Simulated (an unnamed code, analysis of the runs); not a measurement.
## linear Na chain: one bond drawn out

How fast does the current decay across a gap in a linear Na chain?

Method: DFT revPBE, plane waves, PAW; relaxation of a chain's period, in the first sound run; inputs show where later runs differ, in the unnamed code.

Most raw output is cut from this account.

### 1. Starting point

The cell holds 1 atom: 1 Na. Its edges and angles: a = 7.500 Å, b = 7.500 Å, c = 3.088 Å, α = 90.0°, β = 90.0°, γ = 90.0°. Vacuum lies along a and b. The structure's axis is c.

### 2. Relaxation of atoms and period

Band widths follow the bond lengths, so the chain is relaxed first. The atoms and the third cell vector are free; the box across stays fixed as vacuum. Moments are seeded so that a magnetic state can form if it lies lower. A Fermi-Dirac smearing is set since the result may be a metal. The pressure printed is a third of the stress's trace over the whole box, vacuum included; only the stress along the axis is relaxed.

Contents of input.yaml:

```yaml
crystal:
  lattice:
    - [7.5, 0.0, 0.0]
    - [0.0, 7.5, 0.0]
    - [0.0, 0.0, 3.0876]
  atoms:
    - { symbol: Na, position: [0.5, 0.5, 0.0], spin: 0.5 }
magnetization:
  spin_polarized: true
kpoints:
  mp_grid: { grid: [1, 1, 26] }
scf:
  occupations: { method: fermi_dirac, width: 0.05 }
hamiltonian:
  xc: revpbe
relax:
  cell: { fix: [a, b, alpha, beta, gamma] }
  max_steps: 60
```

Run with:

```bash
$ dft run input.yaml --threads 4 --pin off --max-ram 8192MiB --backend cpu --events-out ev --progress --plain --runs-dir out
```

Run time: 6.4 s. Hardware: 4 threads of Arm Neoverse V1, shared host; peak memory 0.39 GiB; 24 s of CPU time.

The steps of the relaxation:

| step | energy less that of the first step (eV) | largest force component (eV/Å) | pressure (GPa) | volume (Å³) |
| --- | --- | --- | --- | --- |
| 1 | 0.0000 | 0.0000 | 0.01 | 173.68 |
| 2 | -0.0089 | 0.0000 | -0.02 | 175.78 |
| 3 | -0.0331 | 0.0000 | -0.13 | 184.25 |
| 4 | -0.0411 | 0.0000 | -0.21 | 191.76 |
| 5 | -0.0415 | 0.0000 | -0.22 | 193.27 |
| 6* | -0.0420 | 0.0000 | -0.21 | 193.27 |

Relaxation steps marked * repeat the geometry before them on a plane-wave basis chosen anew for their cell, so energy and pressure can jump there.

| cell as run | before | after | change |
| --- | --- | --- | --- |
| c (Å) | 3.088 | 3.436 | +11.3 % |

Final coordinates:

```xyz
1
Lattice="7.5000 0.0000 0.0000 0.0000 7.5000 0.0000 0.0000 0.0000 3.4358" Properties=species:S:1:pos:R:3
Na    3.7500    3.7500    0.0000
```

Numbers from this step:

```yaml
energy_at_zero_smearing: -1487.9563 eV
cell_length_along_the_wire: 3.436 Å
```

The cell's length comes to 3.436 Å with no moment.

### 3. The wire at its relaxed period

This step: DFT revPBE, plane waves, PAW; channels and complex bands of a perfect chain (unnamed code).

At the relaxed period the Bloch states of the perfect chain are found at each energy: those that move forward count the open channels, and those that decay describe how a disturbance dies away inside the wire itself. An energy step of 0.035 eV is under the 0.039 eV that the program asks for its thermal average at 300 K.

input.yaml, the sections that differ from step 2:

```yaml
crystal:
  lattice:
    - [7.5, 0.0, 0.0]
    - [0.0, 7.5, 0.0]
    - [0.0, 0.0, 3.4358274549]
  atoms:
    - { symbol: Na, position: [0.5, 0.5, 0.0] }
kpoints:
  mp_grid: { grid: [1, 1, 24] }
output:
  transmission:
    e_range: [-2, 2]
    de: 0.035
    kmesh: [1, 1]
    reduced_basis: true
    leads: [[0, 0]]
# scf, hamiltonian: as in step 2
# magnetization: removed
# relax: removed
```

Run time: 6.5 s. Hardware: 4 threads; peak memory 0.39 GiB; 21 s of CPU time.

This step gave:

| Property | Result |
| --- | --- |
| energy at zero smearing | -1487.9546 eV |
| channels at the energy nearest the Fermi level, one spin | 1 |
| conductance of the lead as this run defines it | 1.0000 G₀ |
| band gap | 0 eV |

Open channels of the lead, one spin against energy, zero at the Fermi level:

| energy (eV) | open channels of the lead, one spin |
| --- | --- |
| -0.810 | 0 |
| -0.705 | 1 |
| -0.600 | 1 |
| -0.495 | 1 |
| -0.390 | 1 |
| -0.285 | 1 |
| -0.215 | 1 |
| -0.110 | 1 |
| -0.005 | 1 |
| 0.100 | 1 |
| 0.205 | 1 |
| 0.310 | 1 |
| 0.415 | 1 |
| 0.485 | 1 |
| 0.590 | 1 |
| 0.695 | 1 |
| 0.800 | 1 |
| 0.905 | 1 |
| 1.010 | 1 |
| 1.115 | 1 |
| 1.185 | 1 |
| 1.290 | 1 |
| 1.395 | 1 |
| 1.500 | 1 |
| 1.605 | 1 |
| 1.710 | 1 |
| 1.815 | 1 |
| 1.885 | 1 |

The slowest values at each energy, most degenerate partners merged, listed up to 1.5 1/Å. Table of Im kz of the slowest decaying states by energy, zero at the Fermi level:

| energy (eV) | decay 1 (Å⁻¹) | decay 2 (Å⁻¹) | decay 3 (Å⁻¹) | decay 4 (Å⁻¹) |
| --- | --- | --- | --- | --- |
| -2.000 | 0.550 | 1.08 | 1.12 | 1.19 |
| -1.790 | 0.499 | 1.05 | 1.10 | 1.17 |
| -1.615 | 0.453 | 1.03 | 1.08 | 1.15 |
| -1.405 | 0.390 | 0.999 | 1.06 | 1.12 |
| -1.195 | 0.315 | 0.969 | 1.03 | 1.10 |
| -0.985 | 0.213 | 0.939 | 1.01 | 1.07 |
| -0.810 | 0.0257 | 0.913 | 0.988 | 1.05 |
| -0.600 | 0.881 | 0.961 | 1.02 | 1.25 |
| -0.390 | 0.848 | 0.934 | 0.997 | 1.23 |
| -0.215 | 0.819 | 0.910 | 0.973 | 1.21 |
| -0.005 | 0.783 | 0.881 | 0.945 | 1.19 |
| 0.205 | 0.745 | 0.851 | 0.915 | 1.16 |
| 0.415 | 0.705 | 0.820 | 0.884 | 1.14 |
| 0.590 | 0.670 | 0.792 | 0.858 | 1.12 |
| 0.800 | 0.626 | 0.758 | 0.825 | 1.09 |
| 1.010 | 0.578 | 0.722 | 0.791 | 1.07 |
| 1.185 | 0.535 | 0.691 | 0.762 | 1.05 |
| 1.395 | 0.478 | 0.651 | 0.724 | 1.02 |
| 1.605 | 0.414 | 0.609 | 0.685 | 0.991 |
| 1.815 | 0.337 | 0.563 | 0.644 | 0.963 |

By hand: the program gives 1.3774 × 10^14 S/m² over the cell's cross-section of 56.25 Å² = 5.625 × 10^-19 m², so one cell conducts 7.748 × 10^-5 S. Divided by G0 = 2e²/h = 7.748 × 10^-5 S this is 1.000 G0, a resistance of 12.9 kΩ.

At the computed energy nearest the Fermi level there are 1 channel a spin, and the thermal average gives 1.000 G₀.

### 4. Transmission, stretch of the bond -0.2 Å

This step: DFT revPBE, plane waves, PAW; transmission of a junction in a chain (unnamed code).

System of this step: linear Na chain. The cell holds 12 atoms: 12 Na. Its edges and angles: a = 7.500 Å, b = 7.500 Å, c = 41.030 Å, α = 90.0°, β = 90.0°, γ = 90.0°. Vacuum lies along a and b. The structure's axis is c.

The cell is now read as a scatterer between two semi-infinite leads, named by two sites one period apart. The scattering states in its self-consistent potential are matched to the leads' states at each energy. One point across is taken, as for a wire in vacuum.

Contents of input.yaml:

```yaml
crystal:
  lattice:
    - [7.5, 0.0, 0.0]
    - [0.0, 7.5, 0.0]
    - [0.0, 0.0, 41.0299294594]
  atoms:
    - { symbol: Na, position: [0.5, 0.5, 0.0] }
    - { symbol: Na, position: [0.5, 0.5, 0.083739541] }
    - { symbol: Na, position: [0.5, 0.5, 0.167479082] }
    - { symbol: Na, position: [0.5, 0.5, 0.251218623] }
    - { symbol: Na, position: [0.5, 0.5, 0.334958163] }
    - { symbol: Na, position: [0.5, 0.5, 0.418697704] }
    - { symbol: Na, position: [0.5, 0.5, 0.497562755] }
    - { symbol: Na, position: [0.5, 0.5, 0.581302296] }
    - { symbol: Na, position: [0.5, 0.5, 0.665041837] }
    - { symbol: Na, position: [0.5, 0.5, 0.748781377] }
    - { symbol: Na, position: [0.5, 0.5, 0.832520918] }
    - { symbol: Na, position: [0.5, 0.5, 0.916260459] }
kpoints:
  mp_grid: { grid: [1, 1, 3] }
scf:
  occupations: { method: fermi_dirac, width: 0.05 }
hamiltonian:
  xc: revpbe
output:
  transmission:
    e_range: [-2, 2]
    de: 0.035
    kmesh: [1, 1]
    reduced_basis: true
    leads: [[11, 0]]
  dos: { projected: true, e_range: [-4, 3] }
  write_potential: true
  write_density: true
  volumetric_format: npy
```

Wall time 25 s (4 threads); peak memory 1.9 GiB.

Numbers from this step:

- energy at zero smearing: -17855.4529 eV
- transmission at the energy nearest the Fermi level, one spin: 0.9970
- step of the lead's Hamiltonian: 0.5 meV
- conductance of the junction: 0.9969 G₀

Table of transmission, one spin by energy, zero at the Fermi level:

| energy (eV) | transmission, one spin |
| --- | --- |
| -2.000 | 0 |
| -1.790 | 0 |
| -1.615 | 0 |
| -1.405 | 0 |
| -1.195 | 0 |
| -0.985 | 0 |
| -0.810 | 0 |
| -0.600 | 0.977 |
| -0.390 | 0.990 |
| -0.215 | 0.995 |
| -0.005 | 0.997 |
| 0.205 | 0.997 |
| 0.415 | 0.997 |
| 0.590 | 0.998 |
| 0.800 | 0.999 |
| 1.010 | 0.999 |
| 1.185 | 1.000 |
| 1.395 | 1 |
| 1.605 | 1.000 |
| 1.815 | 0.997 |

Open channels of the lead, one spin against energy, zero at the Fermi level:

(Unchanged from step 3.)

Projected DOS an atom over height of the atomic layer and energy from the Fermi level. Layers: Na Na Na Na Na Na Na Na Na Na Na Na (hydrogen named only where alone); broadened by a Gaussian of 0.15 eV, since few k-points sample the long cell.

Ten even steps from '0' (0.00 states/eV) to '9' (1.37 states/eV), each cell a mean:
```
222222222222
222222222222
222222222222
333333333333
333333333333
444443344444
555454454555
666665566666
999989989999
666667766666
000011110000
000000000000
000000000000
000000000000
000000000000
000000000000
000000000000
000000000000
000000000000
000000000000
000000000000
000000000000
```
Columns: height of the atomic layer (Å) from 3.4e-9 to 37.6; rows upwards: energy from the Fermi level (eV) from -3.98 to 1.47.

By hand: the program gives 1.3732 × 10^14 S/m² over the cell's cross-section of 56.25 Å² = 5.625 × 10^-19 m², so one cell conducts 7.724 × 10^-5 S. Divided by G0 = 2e²/h = 7.748 × 10^-5 S this is 0.997 G0, a resistance of 12.9 kΩ.

The conductance is 0.997 G₀, with 1 channel a spin open in the lead. The lead's Hamiltonian steps by 0.5 meV, which the program lets pass, though it counts in the error estimate.

### 5. Transmission between the leads, stretch of the bond 0.3 Å

The bond is now opened by 0.3 Å, the other bonds kept.

The cell differs from the one that the last finished run ended in (c 41.030 → 41.530 Å).

input.yaml, the sections that differ from step 4:

```yaml
crystal:
  lattice:
    - [7.5, 0.0, 0.0]
    - [0.0, 7.5, 0.0]
    - [0.0, 0.0, 41.5299294594]
  atoms:
    - { symbol: Na, position: [0.5, 0.5, 0.0] }
    - { symbol: Na, position: [0.5, 0.5, 0.082731358] }
    - { symbol: Na, position: [0.5, 0.5, 0.165462716] }
    - { symbol: Na, position: [0.5, 0.5, 0.248194074] }
    - { symbol: Na, position: [0.5, 0.5, 0.330925431] }
    - { symbol: Na, position: [0.5, 0.5, 0.413656789] }
    - { symbol: Na, position: [0.5, 0.5, 0.503611853] }
    - { symbol: Na, position: [0.5, 0.5, 0.586343211] }
    - { symbol: Na, position: [0.5, 0.5, 0.669074569] }
    - { symbol: Na, position: [0.5, 0.5, 0.751805926] }
    - { symbol: Na, position: [0.5, 0.5, 0.834537284] }
    - { symbol: Na, position: [0.5, 0.5, 0.917268642] }
# kpoints, scf, hamiltonian, output: as in step 4
```

Elapsed: 23 s, on 4 threads; peak memory 1.9 GiB; 82 s of CPU time.

Numbers from this step:

| Property | Result |
| --- | --- |
| energy at zero smearing | -17855.4521 eV |
| transmission at the energy nearest the Fermi level, one spin | 0.9913 |
| step of the lead's Hamiltonian | 0.7 meV |
| conductance of the junction | 0.9912 G₀ |

The transmission, one spin by energy, zero at the Fermi level:

| energy (eV) | transmission, one spin |
| --- | --- |
| -2.00 | 0 |
| -1.90 | 0 |
| -1.79 | 0 |
| -1.69 | 0 |
| -1.58 | 0 |
| -1.48 | 0 |
| -1.37 | 0 |
| -1.23 | 0 |
| -1.12 | 0 |
| -1.02 | 0 |
| -0.92 | 0 |
| -0.81 | 0 |
| -0.70 | 0.880 |
| -0.60 | 0.942 |
| -0.49 | 0.965 |
| -0.39 | 0.975 |
| -0.28 | 0.981 |
| -0.18 | 0.987 |
| -0.07 | 0.991 |
| -0.01 | 0.991 |
| 0.07 | 0.991 |
| 0.17 | 0.990 |
| 0.28 | 0.990 |
| 0.38 | 0.990 |
| 0.48 | 0.991 |
| 0.59 | 0.993 |
| 0.69 | 0.995 |
| 0.80 | 0.996 |
| 0.91 | 0.997 |
| 1.01 | 0.998 |
| 1.11 | 0.998 |
| 1.22 | 0.999 |
| 1.36 | 1.000 |
| 1.47 | 1.000 |
| 1.57 | 1.000 |
| 1.68 | 0.999 |
| 1.78 | 0.996 |
| 1.89 | 0.986 |
| 1.99 | 0.909 |

Projected DOS an atom over height of the atomic layer and energy from the Fermi level. Layers: Na Na Na Na Na Na Na Na Na Na Na Na (hydrogen named only where alone); broadened by a Gaussian of 0.15 eV, since few k-points sample the long cell.

Ten even steps from '_' (0.00 states/eV) to '@' (1.49 states/eV), each cell a mean:
```
::::::::::....::::::::::
::::::::::::::::::::::::
::::::::::::::::::::::::
------------------------
------------------------
------==--====--==------
==========++++==========
******++**####**++******
@@@@%%@@@@%%%%@@@@%%@@@@
++++++++++====++++++++++
________________________
________________________
________________________
________________________
________________________
________________________
________________________
________________________
________________________
________________________
________________________
________________________
```
Columns: height of the atomic layer (Å) from 3.5e-9 to 38.1; rows upwards: energy from the Fermi level (eV) from -3.98 to 1.47.

The conductance is 0.991 G₀, with 1 channel a spin open in the lead. The conductance is 0.99 times that of the last run that gave one. The lead's Hamiltonian steps by 0.7 meV, which the program lets pass, though it counts in the error estimate.

### 6. Landauer integrals

This step: Landauer integrals over the computed T(E), interpolated linearly between its energies (analysis of the runs above).

Conductance and thermopower are moments of T(E) over the thermal window; sliding the window along E stands for a gate that leaves T(E) rigid.

This step gave:

| Quantity | Value |
| --- | --- |
| conductance at 300 K, interpolated from T(E) | 0.9911 G₀ |
| thermopower at 300 K | -0.03892 μV/K |
| Lorenz number over L0 | 0.9988 |

T(E) held rigid; rough near sharp steps of T(E). The conductance at 300 K by shift of the leads' level:

shift of the leads' level (eV), log10 conductance at 300 K (G₀) and a bar from the least value:
```
    -0.90       -1.9 
    -0.80       -0.5 ######################
    -0.70       -0.1 #############################
    -0.65        0.0 #############################
    -0.55        0.0 ##############################
    -0.45        0.0 ##############################
    -0.35        0.0 ##############################
    -0.30        0.0 ##############################
    -0.20        0.0 ##############################
    -0.10        0.0 ##############################
     0.00        0.0 ##############################
     0.05        0.0 ##############################
     0.15        0.0 ##############################
     0.25        0.0 ##############################
     0.35        0.0 ##############################
     0.40        0.0 ##############################
     0.50        0.0 ##############################
     0.60        0.0 ##############################
     0.70        0.0 ##############################
     0.75        0.0 ##############################
     0.85        0.0 ##############################
     0.95        0.0 ##############################
     1.05        0.0 ##############################
     1.10        0.0 ##############################
     1.20        0.0 ##############################
     1.30        0.0 ##############################
     1.40        0.0 ##############################
     1.45        0.0 ##############################
     1.55        0.0 ##############################
     1.65        0.0 ##############################
```

T(E) held rigid; rough near sharp steps of T(E). Table of thermopower at 300 K by shift of the leads' level:

| shift of the leads' level (eV) | thermopower at 300 K (μV/K) |
| --- | --- |
| -0.90 | -440 |
| -0.80 | -142 |
| -0.70 | -20.1 |
| -0.65 | -7.63 |
| -0.55 | -1.95 |
| -0.45 | -0.829 |
| -0.35 | -0.525 |
| -0.30 | -0.469 |
| -0.20 | -0.352 |
| -0.10 | -0.189 |
| 0.00 | -0.0389 |
| 0.05 | 0.0135 |
| 0.15 | 0.0583 |
| 0.25 | 0.0277 |
| 0.35 | -0.0411 |
| 0.40 | -0.0734 |
| 0.50 | -0.112 |
| 0.60 | -0.114 |
| 0.70 | -0.0948 |
| 0.75 | -0.0840 |
| 0.85 | -0.0670 |
| 0.95 | -0.0579 |
| 1.05 | -0.0541 |
| 1.10 | -0.0524 |
| 1.20 | -0.0465 |
| 1.30 | -0.0347 |
| 1.40 | -0.0159 |
| 1.45 | -0.00335 |
| 1.55 | 0.0327 |
| 1.65 | 0.104 |

The two levels move by half the bias each and T(E) is held rigid. Current from the zero-bias T(E) against bias:

| bias (V) | current from the zero-bias T(E) (μA) |
| --- | --- |
| 0.000 | 0 |
| 0.100 | 7.68 |
| 0.200 | 15.4 |
| 0.300 | 23.0 |
| 0.400 | 30.7 |
| 0.500 | 38.3 |
| 0.600 | 46.0 |
| 0.700 | 53.6 |
| 0.800 | 61.2 |
| 0.900 | 68.8 |
| 1.000 | 76.4 |
| 1.100 | 84.0 |
| 1.200 | 91.5 |
| 1.300 | 98.9 |
| 1.400 | 106 |
| 1.500 | 113 |
| 1.600 | 119 |
| 1.700 | 123 |
| 1.800 | 127 |
| 1.900 | 131 |
| 2.000 | 135 |

By hand, Mott's formula: S = −(π²k²T/3e) d ln T/dE, and π²k²T/3e = 7.33 μV/K × eV at 300 K. The computed T is 0.991 at -0.075 eV and 0.991 at +0.065 eV, so d ln T/dE ≈ 0.00544 per eV and S ≈ -0.0399 μV/K, against -0.0389 from the integrals.

The thermopower is -0.0389 μV/K. The Lorenz ratio is 1.00, where the Wiedemann-Franz law gives 1. Moving the level by up to 0.1 eV either way gives -0.19 to 0.046 μV/K.

### 7. Transmission, stretch of the bond 0.7 Å

This step: DFT revPBE, plane waves, PAW; transmission of a junction in a chain (unnamed code).

The bond is now opened by 0.7 Å, the other bonds kept.

The cell differs from the one that the last finished run ended in (c 41.530 → 41.930 Å).

input.yaml, the sections that differ from step 5:

```yaml
crystal:
  lattice:
    - [7.5, 0.0, 0.0]
    - [0.0, 7.5, 0.0]
    - [0.0, 0.0, 41.9299294594]
  atoms:
    - { symbol: Na, position: [0.5, 0.5, 0.0] }
    - { symbol: Na, position: [0.5, 0.5, 0.081942123] }
    - { symbol: Na, position: [0.5, 0.5, 0.163884247] }
    - { symbol: Na, position: [0.5, 0.5, 0.24582637] }
    - { symbol: Na, position: [0.5, 0.5, 0.327768494] }
    - { symbol: Na, position: [0.5, 0.5, 0.409710617] }
    - { symbol: Na, position: [0.5, 0.5, 0.508347259] }
    - { symbol: Na, position: [0.5, 0.5, 0.590289383] }
    - { symbol: Na, position: [0.5, 0.5, 0.672231506] }
    - { symbol: Na, position: [0.5, 0.5, 0.75417363] }
    - { symbol: Na, position: [0.5, 0.5, 0.836115753] }
    - { symbol: Na, position: [0.5, 0.5, 0.918057877] }
# kpoints, scf, hamiltonian, output: as in step 5
```

Elapsed: 29 s, on 4 threads; peak memory 2 GiB.

Transmission, one spin against energy, zero at the Fermi level:

| energy (eV) | transmission, one spin |
| --- | --- |
| -2.000 | 0 |
| -1.895 | 0 |
| -1.790 | 0 |
| -1.685 | 0 |
| -1.615 | 0 |
| -1.510 | 0 |
| -1.405 | 0 |
| -1.300 | 0 |
| -1.195 | 0 |
| -1.090 | 0 |
| -0.985 | 0 |
| -0.915 | 0 |
| -0.810 | 0 |
| -0.705 | 0.547 |
| -0.600 | 0.727 |
| -0.495 | 0.816 |
| -0.390 | 0.860 |
| -0.285 | 0.894 |
| -0.215 | 0.915 |
| -0.110 | 0.938 |
| -0.005 | 0.947 |
| 0.100 | 0.944 |
| 0.205 | 0.938 |
| 0.310 | 0.936 |
| 0.415 | 0.940 |
| 0.485 | 0.946 |
| 0.590 | 0.956 |
| 0.695 | 0.965 |
| 0.800 | 0.972 |
| 0.905 | 0.978 |
| 1.010 | 0.983 |
| 1.115 | 0.988 |
| 1.185 | 0.991 |
| 1.290 | 0.995 |
| 1.395 | 0.998 |
| 1.500 | 1.000 |
| 1.535 | 1.000 |
| 1.605 | 0.999 |
| 1.710 | 0.993 |
| 1.815 | 0.975 |
| 1.885 | 0.943 |

The conductance is 0.946 G₀, with 1 channel a spin open in the lead. The conductance is 0.95 times that of the last run that gave one. The lead's Hamiltonian steps by 1.4 meV, which the program lets pass, though it counts in the error estimate.

(Part 1 of 2 ends here.)

[Logs are printed without paths, hosts, clocks, repeated set-up lines and the standing remarks that a program may print on its own settings, such as how far it seeks lower states.]

[Hosts, paths, dates, database ids (printed as entryN), source tags and the programs' standing remarks are cut or masked in the printed files.]
